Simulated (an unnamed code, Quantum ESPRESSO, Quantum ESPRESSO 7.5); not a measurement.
**tetragonal ZnSe, 1 layer: biaxial strain by an ASE script**

How do the band edges of tetragonal ZnSe, 1 layer move against the vacuum when the sheet is stretched?

Program: Quantum ESPRESSO 7.5. Level of theory: plane-wave DFT, PBE, GBRV ultrasoft pseudopotentials (geometry by the unnamed code with PAW datasets; geometry under PBE). Results are calculated unless marked as measured.

**1. The starting structure**

The cell holds 4 atoms: 2 Se and 2 Zn. Cell: a = 4.000 Å, b = 4.000 Å, c = 17.686 Å, α = 90.0°, β = 90.0°, γ = 90.0°. It derives from ZnSe. Vacuum lies along c.

**2. Relaxation with the unnamed code**

A relaxation in the unnamed code fixes the structure of this slab for the runs on it.

input.yaml reads:

```yaml
crystal:
  lattice:
    - [4.0, 0.0, 0.0]
    - [0.0, 4.0, 0.0]
    - [0.0, 0.0, 17.6857259726]
  atoms:
    - { symbol: Se, position: [0.5, 0.0, 0.4240708022] }
    - { symbol: Zn, position: [0.0, 0.0, 0.5] }
    - { symbol: Zn, position: [0.5, 0.5, 0.5] }
    - { symbol: Se, position: [0.0, 0.5, 0.5759291978] }
kpoints:
  mp_grid: { grid: [8, 8, 1] }
hamiltonian:
  xc: pbe
scf:
  occupations: { method: fermi_dirac, width: 0.05 }
  convergence: { dr2_threshold: 1.0e-08 }
efield:
  axis: 3
  dipole_correction: true
  ramp_position: 0.97
  ramp_width: 0.04
relax:
  f_tol: 0.01
  cell: { fix: [c, alpha, beta] }
output:
  write_potential: true
  write_density: true
  volumetric_format: npy
```

Run with:

```
$ dft run input.yaml --threads 4 --pin off --max-ram 8192MiB --backend cpu --events-out ev --progress --plain --runs-dir out
```

Numbers of over 12 decimals in the logs are rounded to 6 here.

Log:

```text
Warning: relax.cell: scf.convergence.dr2_threshold = 1e-8 eV is looser than the 4e-10 eV advised for a relaxation that steers and ends on the stress (1e-10 eV for each atom of the cell: 4). What an SCF threshold leaves in a stress goes as its square root, and in the free energy as the threshold itself, and one threshold admits the most on a small cell: [figures from the program's tests cut] Set scf.convergence.dr2_threshold to 4e-10 eV or tighter. The threshold is an SCF's pass mark: one that does not reach it within its budget of iterations ends unconverged, or closes short of it on a stop that the run arms, and scf.convergence.dr2_threshold's page says what that costs each kind of run
Engine: dft, aarch64-unknown-linux-gnu
Pseudopotentials: kind: paw
Pseudopotential: Se, paw, valence charge 16, recommended cutoff 420 eV (normal), Se.paw
Pseudopotential: Zn, paw, valence charge 12, recommended cutoff 420 eV (normal), Zn.paw
Functional definition: PBE
  parameter kappa = 0.804
  parameter beta = 0.066725
  exchange = pbe_x(kappa = kappa, mu = beta*pi^2/3)
  correlation = pbe_c(beta = beta)
Crystal: 4 atoms, lattice volume = 282.972 Å³
Basis set: ecut = 420 eV, 5531 PW (Γ), exchange–correlation on 54×54×240 points (8 copies of the dense FFT grid, shifted against one another)
Bands: 34, of which v1, the nominal top of the filled ones, is band 28 counted from 1 (27 counted from 0)
Symmetry: 8 space group operations
k-points: 15 of 64
Non-local potential: Se, projectors of the file, l = 0: 2, l = 1: 2, l = 2: 3, l = 3: 1
Non-local potential: Zn, projectors of the file, l = 0: 2, l = 1: 2, l = 2: 3, l = 3: 1
PAW form: soft (Blöchl's): semilocal exchange-correlation on the pseudo side does not see the compensation charge
PAW one-centre angular grid: Se, 590 points (default); XC on 64 Gauss nodes
PAW one-centre angular grid: Zn, 590 points (default); XC on 64 Gauss nodes
Initial density: superposition of atomic densities (neutral atoms: chi_scale 0, normalization atom), corrected by the library's trained network
Initial wavefunctions: pseudopotential atomic-orbital guess
Functional: x = pbe(κ = 0.804, μ = 0.219515), c = pbe(β = 0.066725)
SCF iter   1: F=—  HF=-17578.015089 eV  |F-HF|=—  |Δ(HF+E_count)|=         —  Δρ=1.23e-3  dr2=1.63e-2  ethr=1.77e-3  p=0.000 e·Å  D=1.01e-4 V/Å  ΔV_dip=-0.00 eV  dr2_dipole=2.28e-8  V_vac-E_F(+/−)=4.65/4.65 eV  ⟨swp⟩=10.2  Hψ=2656  notcnv=0
efield: sawtooth ramp at fractional position 0.9700 (set: `efield.ramp_position`, or a place that a band, a saddle search or an elastic batch's reference lends), width 0.0400; the density the first Hamiltonian is built on has a dipole p = 0.000 e·Å; the dipole correction subtracts the counter field D = 1.01e-4 V/Å, which shifts the + side's vacuum level by -0.00 eV against the − side's; the planar-averaged density in the ramp window peaks in size at 2.1e-5 e/Å³
preconditioner: auto → Resta (q_TF=auto, 2.083 Å⁻¹)  ε∞=2.4  [insulator: Δε(μ)=2.062 eV  Ē_g=11.228 eV  σ=0.050 eV  W_gap=1.00  n_scr=38 (ndim 8)  ℏωp=13.2 eV  f_vac=0.691  D(μ)=0.00/eV (n_scr^D=0)  ε∞_Penn≈2.4  vacuum switching on, ρ_ref=9.1e-3 e/Å³]
SCF iter   2: F=—  HF=-17578.012528 eV  |F-HF|=—  |Δ(HF+E_count)|=   2.56e-3  Δρ=5.71e-4  dr2=1.16e-3  ethr=2.91e-5  p=0.000 e·Å  D=3.76e-5 V/Å  ΔV_dip=-0.00 eV  dr2_dipole=7.59e-10  V_vac-E_F(+/−)=4.80/4.80 eV  ⟨swp⟩=2.4  Hψ=976  notcnv=0  defer=25
SCF iter   3: F=—  HF=-17578.013078 eV  |F-HF|=—  |Δ(HF+E_count)|=   5.50e-4  Δρ=2.05e-4  dr2=2.27e-4  ethr=2.08e-6  p=0.000 e·Å  D=9.47e-6 V/Å  ΔV_dip=-0.00 eV  dr2_dipole=3.75e-11  V_vac-E_F(+/−)=4.84/4.84 eV  ⟨swp⟩=2.1  Hψ=795  notcnv=0  defer=25
SCF iter   4: F=—  HF=-17578.013448 eV  |F-HF|=—  |Δ(HF+E_count)|=   3.70e-4  Δρ=1.59e-4  dr2=4.66e-5  ethr=4.05e-7  p=0.000 e·Å  D=6.11e-7 V/Å  ΔV_dip=-0.00 eV  dr2_dipole=5.93e-10  V_vac-E_F(+/−)=4.88/4.88 eV  ⟨swp⟩=2.5  Hψ=841  notcnv=0  defer=25
SCF iter   5: F=—  HF=-17578.013427 eV  |F-HF|=—  |Δ(HF+E_count)|=   2.17e-5  Δρ=3.87e-5  dr2=4.74e-6  ethr=8.31e-8  p=-0.000 e·Å  D=-5.76e-6 V/Å  ΔV_dip=0.00 eV  dr2_dipole=3.39e-11  V_vac-E_F(+/−)=4.89/4.89 eV  ⟨swp⟩=2.0  Hψ=725  notcnv=0  defer=25
SCF iter   6: F=—  HF=-17578.013475 eV  |F-HF|=—  |Δ(HF+E_count)|=   4.88e-5  Δρ=1.29e-5  dr2=4.20e-7  ethr=8.46e-9  p=-0.000 e·Å  D=-3.84e-6 V/Å  ΔV_dip=0.00 eV  dr2_dipole=1.65e-11  V_vac-E_F(+/−)=4.89/4.89 eV  ⟨swp⟩=2.1  Hψ=774  notcnv=0  defer=24
SCF iter   7: F=—  HF=-17578.013476 eV  |F-HF|=—  |Δ(HF+E_count)|=   4.88e-7  Δρ=2.86e-6  dr2=1.88e-8  ethr=7.50e-10  p=-0.000 e·Å  D=-5.04e-6 V/Å  ΔV_dip=0.00 eV  dr2_dipole=3.92e-11  V_vac-E_F(+/−)=4.89/4.89 eV  ⟨swp⟩=2.3  Hψ=820  notcnv=0  defer=24
SCF iter   8: F=-17578.013476 eV  HF=-17578.013476 eV  |F-HF|=2.59e-9  |Δ(HF+E_count)|=   1.91e-8  Δρ=5.50e-7  dr2=2.13e-9  ethr=1.79e-11  p=-0.000 e·Å  D=-7.32e-7 V/Å  ΔV_dip=0.00 eV  dr2_dipole=4.17e-10  V_vac-E_F(+/−)=4.89/4.89 eV  ⟨swp⟩=9.3  Hψ=3627  notcnv=0
SCF 1 converged in 8 iterations: F = -17578.013476 eV  dr2 = 2.13e-9
  greatest PAW one-centre occupation: 1.000 electrons in one spin orbital (limit 2), on the Se atom at site 3 (counted from 0), in its partial waves of l = 2
relax step   1: F+E_penalty+E_count = -17578.01347594 eV  Δ(F+E_penalty+E_count) = +0.000e0 eV  max|allowed force component| = 2.086e0 eV/Å  Δτ_max = 0.0000 Å  P = +3.118 GPa  Ω = 282.972 Å³  fix = [c, alpha, beta]  reactions: c +3.172 GPa  (8 SCF iters, accepted)
Crystal: 4 atoms, lattice volume = 287.978 Å³
Basis set: ecut = 420 eV, 5627 PW (Γ), exchange–correlation on 54×54×240 points (8 copies of the dense FFT grid, shifted against one another)
Initial density: handed on by an earlier stage of this run
Initial wavefunctions: those handed on with the density
iter 1 solved again at ethr=5.38e-5 eV; its pass at ethr=3.10e-3 eV (dr2=3.01e-2 eV) is discarded
SCF iter   1: F=—  HF=-17578.409302 eV  |F-HF|=—  |Δ(HF+E_count)|=         —  Δρ=3.36e-3  dr2=2.78e-2  ethr=5.38e-5  p=0.000 e·Å  D=2.32e-5 V/Å  ΔV_dip=-0.00 eV  dr2_dipole=3.58e-9  V_vac-E_F(+/−)=4.74/4.74 eV  ⟨swp⟩=1.9  Hψ=2737  notcnv=0
[...]
relax step   4: F+E_penalty+E_count = -17578.42677799 eV  Δ(F+E_penalty+E_count) = -2.295e-3 eV  max|allowed force component| = 6.182e-3 eV/Å  Δτ_max = 0.0034 Å  P = +0.018 GPa  Ω = 295.915 Å³  energy of the carried Pulay correction = -1.743e-3 eV  fix = [c, alpha, beta]  reactions: c -0.008 GPa  (7 SCF iters, accepted)
Basis set: ecut = 420 eV, 5811 PW (Γ), exchange–correlation on 60×60×240 points (8 copies of the dense FFT grid, shifted against one another)
Initial wavefunctions: pseudopotential atomic-orbital guess (no wavefunctions were taken with the density)
iter 1 solved again at ethr=4.54e-6 eV; its pass at ethr=3.10e-3 eV (dr2=2.54e-3 eV) is discarded
SCF iter   1: F=—  HF=-17578.408770 eV  |F-HF|=—  |Δ(HF+E_count)|=         —  Δρ=4.29e-4  dr2=1.94e-5  ethr=4.54e-6  p=0.000 e·Å  D=7.56e-6 V/Å  ΔV_dip=-0.00 eV  dr2_dipole=2.07e-9  V_vac-E_F(+/−)=4.86/4.86 eV  ⟨swp⟩=3.2  Hψ=3680  notcnv=0
efield: sawtooth ramp at fractional position 0.9700 (set: `efield.ramp_position`, or a place that a band, a saddle search or an elastic batch's reference lends), width 0.0400; the density the first Hamiltonian is built on has a dipole p = 0.000 e·Å; the dipole correction subtracts the counter field D = 7.56e-6 V/Å, which shifts the + side's vacuum level by -0.00 eV against the − side's; the planar-averaged density in the ramp window peaks in size at 1.6e-5 e/Å³
eigensolver tolerance schedule: the retry pair's looser diagonalisation over-reported the residual by 130.16 of it (diagonalisation noise at 0.24 of the residual, at the tolerance the schedule requests for it); recorded, not acted on — ethr = c·dr2/N_el stays at c = 1.0e-1
preconditioner: auto → Resta (q_TF=auto, 2.067 Å⁻¹)  ε∞=2.5  [insulator: Δε(μ)=2.164 eV  Ē_g=10.653 eV  σ=0.050 eV  W_gap=1.00  n_scr=38 (ndim 8)  ℏωp=13.0 eV  f_vac=0.678  D(μ)=0.00/eV (n_scr^D=0)  ε∞_Penn≈2.5  vacuum switching on, ρ_ref=8.2e-3 e/Å³]
SCF iter   2: F=—  HF=-17578.421384 eV  |F-HF|=—  |Δ(HF+E_count)|=   1.26e-2  Δρ=2.19e-4  dr2=6.87e-6  ethr=3.46e-8  p=0.000 e·Å  D=1.87e-5 V/Å  ΔV_dip=-0.00 eV  dr2_dipole=1.38e-9  V_vac-E_F(+/−)=4.87/4.87 eV  ⟨swp⟩=3.1  Hψ=1081  notcnv=0
SCF iter   3: F=—  HF=-17578.426846 eV  |F-HF|=—  |Δ(HF+E_count)|=   5.46e-3  Δρ=8.22e-5  dr2=1.28e-6  ethr=1.23e-8  p=0.000 e·Å  D=7.16e-6 V/Å  ΔV_dip=-0.00 eV  dr2_dipole=2.03e-9  V_vac-E_F(+/−)=4.87/4.87 eV  ⟨swp⟩=3.1  Hψ=939  notcnv=0
SCF iter   4: F=—  HF=-17578.428219 eV  |F-HF|=—  |Δ(HF+E_count)|=   1.37e-3  Δρ=2.14e-5  dr2=3.71e-7  ethr=2.28e-9  p=0.000 e·Å  D=1.93e-5 V/Å  ΔV_dip=-0.00 eV  dr2_dipole=1.71e-9  V_vac-E_F(+/−)=4.86/4.86 eV  ⟨swp⟩=2.9  Hψ=913  notcnv=0
SCF iter   5: F=—  HF=-17578.428324 eV  |F-HF|=—  |Δ(HF+E_count)|=   1.05e-4  Δρ=6.50e-6  dr2=6.73e-8  ethr=6.62e-10  p=0.000 e·Å  D=8.18e-6 V/Å  ΔV_dip=-0.00 eV  dr2_dipole=1.45e-9  V_vac-E_F(+/−)=4.86/4.86 eV  ⟨swp⟩=2.3  Hψ=766  notcnv=0
SCF iter   6: F=—  HF=-17578.428343 eV  |F-HF|=—  |Δ(HF+E_count)|=   1.87e-5  Δρ=1.78e-6  dr2=1.67e-8  ethr=1.20e-10  p=0.000 e·Å  D=2.12e-5 V/Å  ΔV_dip=-0.00 eV  dr2_dipole=3.09e-9  V_vac-E_F(+/−)=4.86/4.86 eV  ⟨swp⟩=3.5  Hψ=994  notcnv=0
SCF iter   7: F=-17578.428345 eV  HF=-17578.428344 eV  |F-HF|=3.14e-7  |Δ(HF+E_count)|=   1.75e-6  Δρ=7.24e-7  dr2=3.49e-9  ethr=1.79e-11  p=0.000 e·Å  D=9.99e-6 V/Å  ΔV_dip=-0.00 eV  dr2_dipole=6.28e-10  V_vac-E_F(+/−)=4.86/4.86 eV  ⟨swp⟩=15.7  Hψ=3673  notcnv=0
SCF 5 converged in 7 iterations: F = -17578.428345 eV  dr2 = 3.49e-9
relax step   5: F+E_penalty+E_count = -17578.42834477 eV  Δ(F+E_penalty+E_count) = -1.567e-3 eV  max|allowed force component| = 6.894e-3 eV/Å  Δτ_max = 0.0000 Å  P = +0.015 GPa  Ω = 295.915 Å³  fix = [c, alpha, beta]  reactions: c -0.011 GPa  stress off target by 2.79e-2 GPa on what of the cell is left free  SCF on the basis re-selected at this cell (its energy is not comparable with the rows above)  (7 SCF iters)
basis re-selected at this cell: Δ(F+E_penalty+E_count) = -1.567e-3 eV, ΔP = -0.003 GPa vs the last step (what re-selecting the basis moved, of the pressure what is left beyond the Pulay correction that the steps carried, after the strain that the cell walked since its last selection, with what the two solves' SCF thresholds leave and, on support functions, any second-order correction that the steps lacked; it is no measure of the basis error at this ecutwfc). The dense FFT grid was sized anew with the basis: this SCF ran on 30×30×120 points, the steps before it on 27×27×120, so part of this shift can come from that change (see relax.cell in the input reference). [rest of the remark cut]
WARN: The output density's exchange-correlation potential varies sharply where the density is thin. Do not read a vacuum level from v_tot or v_xc, or from such a field of the output density. On a cell that repeats whose density bears no net charge and no dipole along the vacuum's axis use v_es (v_loc + v_h of the components); under efield.dipole_correction with no amplitude use v_es + v_field, which holds any externa [...]
SCF converged after 7 iterations
Free energy (F): -17578.428345 eV
Harris-Foulkes:  -17578.428344 eV  (|F-HF|=3.14e-7)
Internal energy: -17578.428345 eV  (E = F + TS)
E sigma→0 (E₀):  -17578.428345 eV
Fermi energy:    -1.015129 eV
Dipole field:    D = 0.000038 V/Å  (p = 0.000062 e·Å, saw-weighted, corrected)
Work function:   Φ+ = 4.8634 eV   Φ− = 4.8640 eV
Levels:          The Fermi level and band energies are counted from a zero that moves with the ramp; work functions are not
--- Per-component energies (eV) ---
  E_band       = -1249.121339
  E_kinetic    = 497.604529
  E_local      = -37736.845446  (includes V_loc(G=0)·N_el)
  E_nonlocal   = 38.436974
  E_hartree    = 18304.686744
  E_xc         = -481.648964
  E_vxc        = -298.682988  (∫ρ·V_xc dr)
  E_paw        = -7480.122028  (= ΣΔE_a)
  E_vpaw       = -359.002063  (= ΣTr[D̂ρ^β])
  E_aug_tail   = -0.001893  (compensation charges beyond the density's cutoff)
  E_efield     = 0.000000  (sawtooth field / dipole correction)
  E_vefield    = -0.000374  (∫n·V_field dr)
  E_ewald      = 9279.461738
  E_smearing   = -0.000000  (= −TS)
  E_closure    = 0.000000  (closes the sum)
  Σ components = -17578.428345   (vs F -17578.428345, Δ=0.00e0)
--- Forces (eV/Å), atoms counted from 1 ---
  atom   1  Se    -0.00000000     0.00000000     0.00688799
  atom   2  Zn     0.00000000     0.00000000     0.00000196
  atom   3  Zn    -0.00000000     0.00000000     0.00000196
  atom   4  Se     0.00000000     0.00000000    -0.00689493
  max |Σ_I F_I| component: 3.02e-6 eV/Å
--- Stress (GPa, compression-positive) ---
        0.027916       0.000000       0.000000
        0.000000       0.027916      -0.000000
        0.000000       0.000000      -0.011348
  P = ⅓ Tr σ = 0.0148 GPa (0.148 kbar)
--- Band table (eV; the first three rows and the last of 15) ---
  k-point 0: bands = [... 24 lower, -4.0743, -2.6331, -2.1392, -2.1392, 0.0257, 0.5136, 1.1850, 3.5250, ... 2 higher]
  k-point 1: bands = [... 24 lower, -3.9524, -2.6035, -2.5320, -2.1585, 0.3875, 0.8511, 1.7230, 3.3417, ... 2 higher]
  k-point 2: bands = [... 24 lower, -3.6258, -3.0989, -2.6624, -2.2376, 0.6218, 1.2891, 2.9378, 3.5830, ... 2 higher]
  k-point 14: bands = [... 24 lower, -4.2789, -4.2789, -4.2553, -4.2553, 1.9716, 1.9716, 2.1700, 2.1700, ... 2 higher]
--- Relaxed structure (4 steps of the walk, 4 accepted, 1 SCFs on fresh bases) ---
  F+E_penalty+E_count = -17578.42834477 eV   max|allowed force component| = 6.894e-3 eV/Å   (the final SCF, on the basis selected at the relaxed cell)
  cell:  # Å, volume = 295.9149 Å³
    - [4.090458, 0.0, 0]
    - [0.0, 4.090458, 0.0]
    - [0, 0.0, 17.6857259726]
  atoms:
    - { symbol: Se, position: [0.500000, 0.0, 0.415409] }
    - { symbol: Zn, position: [0, 0.0, 0.500000] }
    - { symbol: Zn, position: [0.500000, 0.500000, 0.500000] }
    - { symbol: Se, position: [0, 0.500000, 0.584591] }
```

The job ended after 14 s (4 threads of Arm Neoverse V2, shared host; peak memory 0.63 GiB; 55 s of CPU time).

Relaxation path:

| step | energy less that of the first step (eV) | largest force component (eV/Å) | pressure (GPa) | volume (Å³) |
| --- | --- | --- | --- | --- |
| 1 | 0.0000 | 2.0857 | 3.12 | 282.97 |
| 2 | -0.3889 | 0.3810 | 0.73 | 287.98 |
| 3 | -0.4110 | 0.0580 | 0.20 | 292.50 |
| 4 | -0.4133 | 0.0062 | 0.02 | 295.91 |
| 5* | -0.4149 | 0.0069 | 0.01 | 295.91 |

Relaxation steps marked * repeat the geometry before them on a plane-wave basis chosen anew for their cell, so energy and pressure can jump there.

Forces are held to the 8 operations that the run works with; a distortion that breaks them can't arise in this run.

| cell as run | before | after | change |
| --- | --- | --- | --- |
| a (Å) | 4.000 | 4.090 | +2.3 % |
| b (Å) | 4.000 | 4.090 | +2.3 % |

The atoms that moved most (Å, along periodic axes as changes of fractional coordinates times the final cell, across vacuum about the mean position):

```
atom     dx     dy      dz  length
 Se1  0.000  0.000  -0.153   0.153
 Se4  0.000  0.000   0.153   0.153
```

The relaxed structure:

```cif
data_structure
_symmetry_space_group_name_H-M 'P 1'
_symmetry_Int_Tables_number 1
_cell_length_a 4.0905
_cell_length_b 4.0905
_cell_length_c 17.6857
_cell_angle_alpha 90.000
_cell_angle_beta 90.000
_cell_angle_gamma 90.000
_cell_volume 295.91
loop_
_atom_site_label
_atom_site_type_symbol
_atom_site_fract_x
_atom_site_fract_y
_atom_site_fract_z
_atom_site_occupancy
Se1 Se 0.50000 0.00000 0.41541 1
Zn2 Zn 0.00000 0.00000 0.50000 1
Zn3 Zn 0.50000 0.50000 0.50000 1
Se4 Se 0.00000 0.50000 0.58459 1
```

Read from the output:

- free energy: -17578.4283 eV
- Fermi energy: -1.015 eV
- gap by band count: 2.165 eV
- symmetry operations: 8
- dipole along the normal: 6.17e-5 e·Å
- vacuum level at the upper face over a Fermi level inside the gap: 4.863 eV
- vacuum level at the lower face over a Fermi level inside the gap: 4.864 eV

[end of part 1 of 2]

[Logs are printed without paths, hosts, clocks, repeated set-up lines and the standing remarks that a program may print on its own settings, such as how far it seeks lower states.]

[Hosts, paths, dates, database ids (printed as entryN), source tags and the programs' standing remarks are cut or masked in the printed files.]

[Maps of the electrostatic potential energy from the unnamed code leave out the sawtooth potential of an applied field or a dipole correction, so their vacuum need not be flat; planar profiles and work functions include it.]
